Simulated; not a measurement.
# Simulated STM of Fe monolayer on V(100), started antiferromagnetic

Wanted: filled- and empty-state images of Fe monolayer on V(100), started antiferromagnetic.

Calculated with an electronic-structure code; plane-wave DFT, PBE, built-in PAW, in the first sound run; inputs show where later runs differ.

Most raw output is cut from this account.

In doubt: warnings of the run leave room for a lower electronic state, so energies may not be the lowest and differences between runs may mislead.

## (1) Set-up

The cell holds 12 atoms: 10 V and 2 Fe. Its edges and angles: a = 4.271 Å, b = 4.271 Å, c = 24.426 Å, α = 90.0°, β = 90.0°, γ = 90.0°. Vacuum lies along c.

## (2) Relaxation

The structure is relaxed first, because levels and dipoles at a surface follow the positions of the outer atoms.

File input.yaml:

```yaml
crystal:
  lattice:
    - [4.2709249584, 0.0, 0.0]
    - [0.0, 4.2709249584, 0.0]
    - [0.0, 0.0, 24.4256470588]
  atoms:
    - { symbol: V, position: [0.0, 0.5, 0.3479948752] }
    - { symbol: V, position: [0.5, 0.0, 0.3479948752] }
    - { symbol: V, position: [0.0, 0.0, 0.4098151413] }
    - { symbol: V, position: [0.5, 0.5, 0.4098151413] }
    - { symbol: V, position: [0.0, 0.5, 0.4716354073] }
    - { symbol: V, position: [0.5, 0.0, 0.4716354073] }
    - { symbol: V, position: [0.0, 0.0, 0.5334556734] }
    - { symbol: V, position: [0.5, 0.5, 0.5334556734] }
    - { symbol: V, position: [0.0, 0.5, 0.5952759395] }
    - { symbol: V, position: [0.5, 0.0, 0.5952759395] }
    - { symbol: Fe, position: [0.0, 0.0, 0.6520051248], spin: 3.0 }
    - { symbol: Fe, position: [0.5, 0.5, 0.6520051248], spin: -3.0 }
magnetization:
  spin_polarized: true
kpoints:
  mp_grid: { grid: [7, 7, 1] }
hamiltonian:
  xc: pbe
scf:
  occupations: { method: fermi_dirac, width: 0.1 }
  convergence: { dr2_threshold: 1.0e-08 }
efield:
  axis: 3
  dipole_correction: true
  ramp_position: 0.97
  ramp_width: 0.06
relax:
  f_tol: 0.015
  max_steps: 90
  constraints: [{ sites: [0, 1, 2, 3] }]
output:
  write_potential: true
  write_density: true
  volumetric_format: npy
```

Run with:

```
> dft run input.yaml --threads 4 --pin off --max-ram 6144MiB --backend cpu --events-out ev --progress --plain --runs-dir out
```

Wall time 3.5 min (4 threads of Intel Xeon 6975P-C (Granite Rapids), shared host); peak memory 1.7 GiB; 13 min of CPU time.

Relaxation path:

```
step  energy less that of the first step (eV)  largest force component (eV/Å)
   1                                   0.0000                          0.9162
   2                                  -0.1928                          0.5401
   3                                  -0.2665                          0.3194
   4                                  -0.2800                          0.0995
   5                                  -0.2810                          0.0191
   6                                  -0.2812                          0.0025
```

The run keeps the 8 symmetry operations that it works with, so distortions that break them were not tested.

The atoms that moved most (Å):

```
atom     dx     dy      dz  length
Fe12  0.000  0.000  -0.321   0.321
Fe11  0.000  0.000  -0.321   0.321
  V8  0.000  0.000  -0.104   0.104
  V7  0.000  0.000  -0.104   0.104
  V5  0.000  0.000  -0.064   0.064
  V6  0.000  0.000  -0.064   0.064
  V9  0.000  0.000  -0.055   0.055
 V10  0.000  0.000  -0.055   0.055
```

The relaxed structure:

```cif
data_structure
_symmetry_space_group_name_H-M 'P 1'
_symmetry_Int_Tables_number 1
_cell_length_a 4.2709
_cell_length_b 4.2709
_cell_length_c 24.4256
_cell_angle_alpha 90.000
_cell_angle_beta 90.000
_cell_angle_gamma 90.000
_cell_volume 445.54
loop_
_atom_site_label
_atom_site_type_symbol
_atom_site_fract_x
_atom_site_fract_y
_atom_site_fract_z
_atom_site_occupancy
V1 V 0.00000 0.50000 0.34799 1
V2 V 0.50000 0.00000 0.34799 1
V3 V 0.00000 0.00000 0.40982 1
V4 V 0.50000 0.50000 0.40982 1
V5 V 0.00000 0.50000 0.46901 1
V6 V 0.50000 0.00000 0.46901 1
V7 V 0.00000 0.00000 0.52920 1
V8 V 0.50000 0.50000 0.52919 1
V9 V 0.00000 0.50000 0.59302 1
V10 V 0.50000 0.00000 0.59302 1
Fe11 Fe 0.00000 0.00000 0.63887 1
Fe12 Fe 0.50000 0.50000 0.63887 1
```

This step gave:

- energy at zero smearing: -38079.3051 eV
- work function, upper face: 4.132 eV
- work function, lower face: 3.837 eV
- dipole along the normal: -0.02977 e·Å
- step between the vacuum levels: 0.2954 eV

Site moment by atom:

```
atom  site moment (μB)
  V1              0.00
  V2              0.00
  V3             -0.02
  V4              0.02
  V5              0.00
  V6              0.00
  V7              0.17
  V8             -0.17
  V9              0.00
 V10              0.00
Fe11              1.08
Fe12             -1.08
```

The relaxation took 6 steps and lowered the energy by 0.28 eV; the largest force on the free atoms ends at 0.0025 eV/Å.

The work function of the upper face is 4.13 eV.

## (3) Images and spectra

This step: plane-wave DFT, PBE, built-in PAW; Tersoff-Hamann images.

In the Tersoff-Hamann model the current follows the density of the states between the Fermi level and the bias, at the tip's place. That density is a faint tail, so the mesh is dense, empty bands are added and converged tightly, and narrow windows give the spectrum.

File input.yaml:

```yaml
crystal:
  lattice:
    - [4.2709249584, 0.0, 0.0]
    - [0.0, 4.2709249584, 0.0]
    - [0.0, 0.0, 24.4256470588]
  atoms:
    - { symbol: V, position: [0.0, 0.5, 0.3479948752] }
    - { symbol: V, position: [0.5, 0.0, 0.3479948752] }
    - { symbol: V, position: [0.0, 0.0, 0.4098151413] }
    - { symbol: V, position: [0.5, 0.5, 0.4098151413] }
    - { symbol: V, position: [0.0, 0.5, 0.4690059831] }
    - { symbol: V, position: [0.5, 0.0, 0.4690059831] }
    - { symbol: V, position: [0.0, 0.0, 0.529196768] }
    - { symbol: V, position: [0.5, 0.5, 0.5291949852] }
    - { symbol: V, position: [0.0, 0.5, 0.5930190112] }
    - { symbol: V, position: [0.5, 0.0, 0.5930190112] }
    - { symbol: Fe, position: [0.0, 0.0, 0.6388722532], spin: 3.0 }
    - { symbol: Fe, position: [0.5, 0.5, 0.638871407], spin: -3.0 }
magnetization:
  spin_polarized: true
kpoints:
  mp_grid: { grid: [14, 14, 1] }
hamiltonian:
  xc: pbe
scf:
  occupations: { method: fermi_dirac, width: 0.05 }
  convergence: { dr2_threshold: 1.0e-09 }
  n_extra_bands: 25
efield:
  axis: 3
  dipole_correction: true
  ramp_position: 0.97
  ramp_width: 0.06
output:
  band_densities:
    - { e_range: [-0.05, 0] }
    - { e_range: [-0.4, 0] }
    - { e_range: [-1.2, 0] }
    - { e_range: [0, 0.05] }
    - { e_range: [0, 0.4] }
    - { e_range: [0, 1.2] }
    - { e_range: [-2.0, -1.8] }
    - { e_range: [-1.8, -1.6] }
    - { e_range: [-1.6, -1.4] }
    - { e_range: [-1.4, -1.2] }
    - { e_range: [-1.2, -1.0] }
    - { e_range: [-1.0, -0.8] }
    - { e_range: [-0.8, -0.6] }
    - { e_range: [-0.6, -0.4] }
    - { e_range: [-0.4, -0.2] }
    - { e_range: [-0.2, 0.0] }
    - { e_range: [0.0, 0.2] }
    - { e_range: [0.2, 0.4] }
    - { e_range: [0.4, 0.6] }
    - { e_range: [0.6, 0.8] }
    - { e_range: [0.8, 1.0] }
    - { e_range: [1.0, 1.2] }
    - { e_range: [1.2, 1.4] }
    - { e_range: [1.4, 1.6] }
    - { e_range: [1.6, 1.8] }
    - { e_range: [1.8, 2.0] }
  band_residual_tolerance: 0.0001
  dos: { projected: true, e_range: [-5, 4] }
  write_potential: true
  write_density: true
  volumetric_format: npy
```

It took 12 min on 4 threads; peak memory 4 GiB.

This step gave:

* energy at zero smearing: -38079.3186 eV
* total moment: 0 μB
* work function, upper face: 4.099 eV
* work function, lower face: 3.868 eV
* dipole along the normal: -0.02336 e·Å
* decay constant at -0.05 V: 1.078 Å⁻¹
* decay constant at -0.4 V: 1.060 Å⁻¹
* decay constant at -1.2 V: 1.102 Å⁻¹
* decay constant at +0.05 V: 1.185 Å⁻¹
* decay constant at +0.4 V: 1.019 Å⁻¹
* decay constant at +1.2 V: 1.026 Å⁻¹
* step between the vacuum levels: 0.2317 eV

Tip height over the top atom over a1 and a2. Constant current at the density 1.152e-03 e/Å^3, sample bias +1.2 V, tip polarisation 0.4 along the up spin.

Ten even steps from '_' (2.91 Å) to '@' (3.08 Å), each cell a mean:
```
@@@@@@@@%%##**++==--::....__________....::--==++**##%%@@@@@@
@@@@@@%%%%##**++==--::::....______....::::--==++**##%%%%@@@@
%%%%%%####****++====--::::..........::::--====++****####%%%%
######******++++====--------::::::--------====++++******####
******++++++++==================================++++++++****
==================++++++++++++++++++++++++++================
----------======++++++******************++++++======--------
::::::::------==++++****######%%######****++++==------::::::
........::----==++**####%%%%%%%%%%%%%%####**++==----::......
______....::--==++**##%%%%@@@@@@@@@@%%%%##**++==--::....____
______....::--==++**##%%%%@@@@@@@@@@%%%%##**++==--::....____
______....::--==++**##%%%%@@@@@@@@@@%%%%##**++==--::....____
____....::::--==++**####%%%%@@@@@@%%%%####**++==--::::....__
......::::----==++++**####%%%%%%%%%%####**++++==----::::....
------------====++++********######********++++====----------
==================++++++++++++**++++++++++++================
++++++++++++++==================================++++++++++++
####******++++++====----------------------====++++++******##
%%%%######****++====--::::::::::::::::::--====++****######%%
@@@@%%%%####**++==----::......__......::----==++**####%%%%@@
@@@@@@%%%%##**++==--::....__________....::--==++**##%%%%@@@@
@@@@@@@@%%##**++==--::....__________....::--==++**##%%@@@@@@
```
Columns: a1 from 0 to 0.967; rows upwards: a2 from 0 to 0.967.

Tip height over the top atom over a1 and a2. Constant current at the density 1.905e-05 e/Å^3, sample bias +1.2 V.

Values in Å, 12 rows by 16 columns, each cell a mean:
```
5.012 5.011 5.008 5.004 4.999 4.994 4.990 4.987 4.987 4.989 4.992 4.996 5.001 5.006 5.009 5.012
5.009 5.007 5.005 5.002 4.999 4.996 4.993 4.992 4.991 4.992 4.995 4.997 5.001 5.004 5.006 5.008
5.002 5.002 5.001 5.000 4.999 4.999 4.999 4.998 4.998 4.998 4.999 4.999 5.000 5.001 5.001 5.002
4.995 4.996 4.997 4.998 5.000 5.002 5.003 5.005 5.005 5.004 5.003 5.001 4.999 4.998 4.996 4.996
4.989 4.991 4.993 4.997 5.001 5.005 5.008 5.010 5.010 5.009 5.006 5.003 4.999 4.995 4.992 4.990
4.986 4.988 4.991 4.996 5.002 5.006 5.010 5.012 5.013 5.011 5.008 5.004 4.999 4.994 4.990 4.987
4.987 4.989 4.992 4.996 5.001 5.006 5.009 5.012 5.012 5.011 5.008 5.004 4.999 4.994 4.990 4.987
4.991 4.992 4.995 4.997 5.001 5.004 5.006 5.008 5.009 5.007 5.005 5.002 4.999 4.996 4.993 4.992
4.998 4.998 4.999 4.999 5.000 5.001 5.001 5.002 5.002 5.002 5.001 5.000 4.999 4.999 4.999 4.998
5.005 5.004 5.003 5.001 4.999 4.998 4.996 4.996 4.995 4.996 4.997 4.998 5.000 5.002 5.003 5.005
5.010 5.009 5.006 5.003 4.999 4.995 4.992 4.990 4.989 4.991 4.993 4.997 5.001 5.005 5.008 5.010
5.013 5.011 5.008 5.004 4.999 4.994 4.990 4.987 4.986 4.988 4.991 4.996 5.001 5.006 5.010 5.012
```
Columns: a1 from 0 to 0.967; rows upwards: a2 from 0 to 0.967.

Tip height over the top atom over a1 and a2. Constant current at the density 3.895e-07 e/Å^3, sample bias -0.05 V.

Ten even steps from '0' (4.991 Å) to '9' (5.007 Å), each cell a mean:
```
999987664432100000123446678999
999887665432210001223456678899
888876665443222222234456667888
777766655444333333344455666777
666665555555555455555555556666
444555555566666666666555555544
334444455667777777776655444443
222334456677788888777665443322
111223456678899999887665432211
000123456788999999988765432100
000123456788999999988765432100
000123456788999999988765432100
001223456678999999987665432210
222234456677888888877665443222
333344455667777777776655444333
444555555566666666666555555544
666665555555555555555555556666
777766655444443334444455666777
888776655443322222334455667788
998887665432211111223456678889
999987664432100000123446678999
999988764432100000123446788999
```
Columns: a1 from 0 to 0.967; rows upwards: a2 from 0 to 0.967.

Tip height over the top atom over a1 and a2. Constant current at the density 2.114e-06 e/Å^3, sample bias -0.4 V, tip polarisation 0.4 along the up spin.

Ten even steps from '_' (4.982 Å) to '@' (5.025 Å), each cell a mean:
```
@@@@@@@@%%%%##****++====----::::::----====++****##%%%%@@@@@@
@@@@@@@@%%%%##****++====----::::::----====++****##%%%%@@@@@@
@@%%%%%%####****++====----::::::::::----====++****####%%%%%%
%%%%######****++====----::::::::::::::----====++****######%%
######******++====----::::::......::::::----====++******####
******++++++====----::::..............::::----====++++++****
++++++======------::::..................::::------======++++
========------::::::......__________......::::::------======
----------::::::......__________________......::::::--------
------::::::::......______________________......::::::::----
::::::::::::::......______________________......::::::::::::
----::::::::::......______________________......::::::::::--
----------::::::......__________________......::::::--------
======------::::::......______________......::::::------====
++++========----::::::..................::::::----========++
****++++++======----::::..............::::----======++++++**
##********++++====----::::::......::::::----====++++********
%%########****++====----::::::::::::::----====++****########
%%%%%%%%####****++====----::::::::::----====++****####%%%%%%
@@@@@@%%%%####**++++==------::::::------==++++**####%%%%@@@@
@@@@@@@@%%%%##****++====----::::::----====++****##%%%%@@@@@@
@@@@@@@@@@%%####**++====------::------====++**####%%@@@@@@@@
```
Columns: a1 from 0 to 0.967; rows upwards: a2 from 0 to 0.967.

Density over a1 and a2. Constant height 5 Å over the top atom, sample bias +0.05 V.

Values in units of 1e-7 e/Å³, 12 rows by 16 columns, each cell a mean:
```
1.1 1.1 1.2 1.2 1.3 1.3 1.3 1.4 1.4 1.3 1.3 1.3 1.2 1.2 1.1 1.1
1.2 1.2 1.2 1.2 1.3 1.3 1.3 1.3 1.3 1.3 1.3 1.3 1.2 1.2 1.2 1.2
1.2 1.2 1.2 1.2 1.3 1.3 1.3 1.3 1.3 1.3 1.3 1.3 1.3 1.2 1.2 1.2
1.3 1.3 1.3 1.3 1.2 1.2 1.2 1.2 1.2 1.2 1.2 1.2 1.3 1.3 1.3 1.3
1.3 1.3 1.3 1.3 1.2 1.2 1.2 1.1 1.1 1.2 1.2 1.2 1.3 1.3 1.3 1.3
1.4 1.4 1.3 1.3 1.2 1.2 1.1 1.1 1.1 1.1 1.2 1.2 1.3 1.3 1.3 1.4
1.4 1.3 1.3 1.3 1.2 1.2 1.1 1.1 1.1 1.1 1.2 1.2 1.3 1.3 1.3 1.4
1.3 1.3 1.3 1.3 1.2 1.2 1.2 1.2 1.2 1.2 1.2 1.2 1.3 1.3 1.3 1.3
1.3 1.3 1.3 1.3 1.3 1.2 1.2 1.2 1.2 1.2 1.2 1.2 1.3 1.3 1.3 1.3
1.2 1.2 1.2 1.2 1.3 1.3 1.3 1.3 1.3 1.3 1.3 1.3 1.2 1.2 1.2 1.2
1.1 1.2 1.2 1.2 1.3 1.3 1.3 1.3 1.3 1.3 1.3 1.3 1.2 1.2 1.2 1.1
1.1 1.1 1.2 1.2 1.3 1.3 1.3 1.4 1.4 1.4 1.3 1.3 1.2 1.2 1.1 1.1
```
Columns: a1 from 0 to 0.967; rows upwards: a2 from 0 to 0.967.

The local density of states 4 A over the top atom by energy, zero at the Fermi level; values in e/(Å³ eV):

```
energy (eV)  mean over the cell  over the first top atom  over the second top atom  over Fe (atom 11)  over V (atom 9)
      -1.90              7.5e-6                   5.9e-6                    5.9e-6             5.9e-6           9.1e-6
      -1.70              7.1e-6                   7.7e-6                    7.7e-6             7.7e-6           6.6e-6
      -1.50              1.2e-5                   1.2e-5                    1.2e-5             1.2e-5           1.2e-5
      -1.30              2.4e-5                   2.2e-5                    2.2e-5             2.2e-5           2.6e-5
      -1.10              1.5e-5                   1.4e-5                    1.4e-5             1.4e-5           1.6e-5
      -0.90              4.1e-5                   4.1e-5                    4.1e-5             4.1e-5           4.1e-5
      -0.70              4.2e-5                   4.4e-5                    4.4e-5             4.4e-5           4.1e-5
      -0.50              3.1e-5                   2.9e-5                    2.9e-5             2.9e-5           3.2e-5
      -0.30              3.6e-5                   3.6e-5                    3.6e-5             3.6e-5           3.5e-5
      -0.10              5.6e-5                   5.8e-5                    5.8e-5             5.8e-5           5.4e-5
      -0.03              6.9e-5                   7.2e-5                    7.2e-5             7.2e-5           6.6e-5
       0.03              2.6e-5                   2.1e-5                    2.1e-5             2.1e-5           3.0e-5
       0.10              6.1e-5                   6.2e-5                    6.2e-5             6.2e-5           5.9e-5
       0.30              2.9e-4                   3.0e-4                    3.0e-4             3.0e-4           2.7e-4
       0.50              1.0e-4                   1.1e-4                    1.1e-4             1.1e-4           9.8e-5
       0.70              1.5e-4                   1.6e-4                    1.6e-4             1.6e-4           1.4e-4
       0.90              1.3e-4                   1.4e-4                    1.4e-4             1.4e-4           1.2e-4
       1.10              3.9e-5                   4.4e-5                    4.4e-5             4.4e-5           3.3e-5
       1.30              3.9e-5                   5.3e-5                    5.3e-5             5.3e-5           2.4e-5
       1.50              7.3e-5                   9.2e-5                    9.2e-5             9.2e-5           5.4e-5
       1.70              3.0e-5                   3.4e-5                    3.4e-5             3.4e-5           2.5e-5
       1.90              8.9e-5                   9.5e-5                    9.6e-5             9.5e-5           8.4e-5
```

Spin polarisation of the vacuum states at 4 A against energy, zero at the Fermi level:

```
energy (eV)  mean over the cell  over the first top atom  over the second top atom  over Fe (atom 11)  over V (atom 9)
      -1.90             -2.2e-5                  -0.0395                    0.0396            -0.0395          -7.4e-5
      -1.70              2.0e-4                    0.420                    -0.419              0.420           1.5e-4
      -1.50              6.2e-4                    0.503                    -0.502              0.503           6.7e-4
      -1.30             -2.1e-4                    0.209                    -0.209              0.209          -1.8e-4
      -1.10             -1.8e-4                   0.0242                   -0.0246             0.0242          -1.8e-4
      -0.90             -2.3e-5                   0.0315                   -0.0315             0.0315          -2.7e-5
      -0.70             -3.7e-5                    0.100                    -0.100              0.100          -4.7e-5
      -0.50             -1.1e-4                    0.261                    -0.262              0.261          -4.6e-5
      -0.30             -1.2e-4                    0.213                    -0.213              0.213          -1.6e-4
      -0.10             -1.1e-4                    0.219                    -0.219              0.219          -1.2e-4
      -0.03              1.5e-4                    0.301                    -0.301              0.301           2.0e-4
       0.03              3.7e-4                    0.346                    -0.345              0.346           3.3e-4
       0.10             0.00201                    0.553                    -0.549              0.553          0.00216
       0.30             -2.2e-4                    0.235                    -0.235              0.235          -2.7e-4
       0.50             -1.4e-4                    0.108                    -0.108              0.108          -1.4e-4
       0.70              2.9e-4                   -0.374                     0.374             -0.374           2.8e-4
       0.90             -5.4e-4                   -0.415                     0.414             -0.415          -5.8e-4
       1.10             -1.4e-4                  0.00539                  -0.00557            0.00539          -2.0e-4
       1.30             -4.8e-4                   -0.670                     0.670             -0.670          -6.9e-4
       1.50              5.4e-6                   -0.754                     0.754             -0.754           9.4e-5
       1.70            -0.00521                   -0.408                     0.401             -0.408         -0.00387
       1.90             0.00137                  -0.0510                    0.0544            -0.0510           8.0e-4
```

(Part 1 of 2 ends here.)

[Logs are printed without paths, hosts, clocks, repeated set-up lines and the standing remarks that a program may print on its own settings, such as how far it seeks lower states.]

[Hosts, paths, dates, database ids (printed as entryN), source tags and the programs' standing remarks are cut or masked in the printed files.]
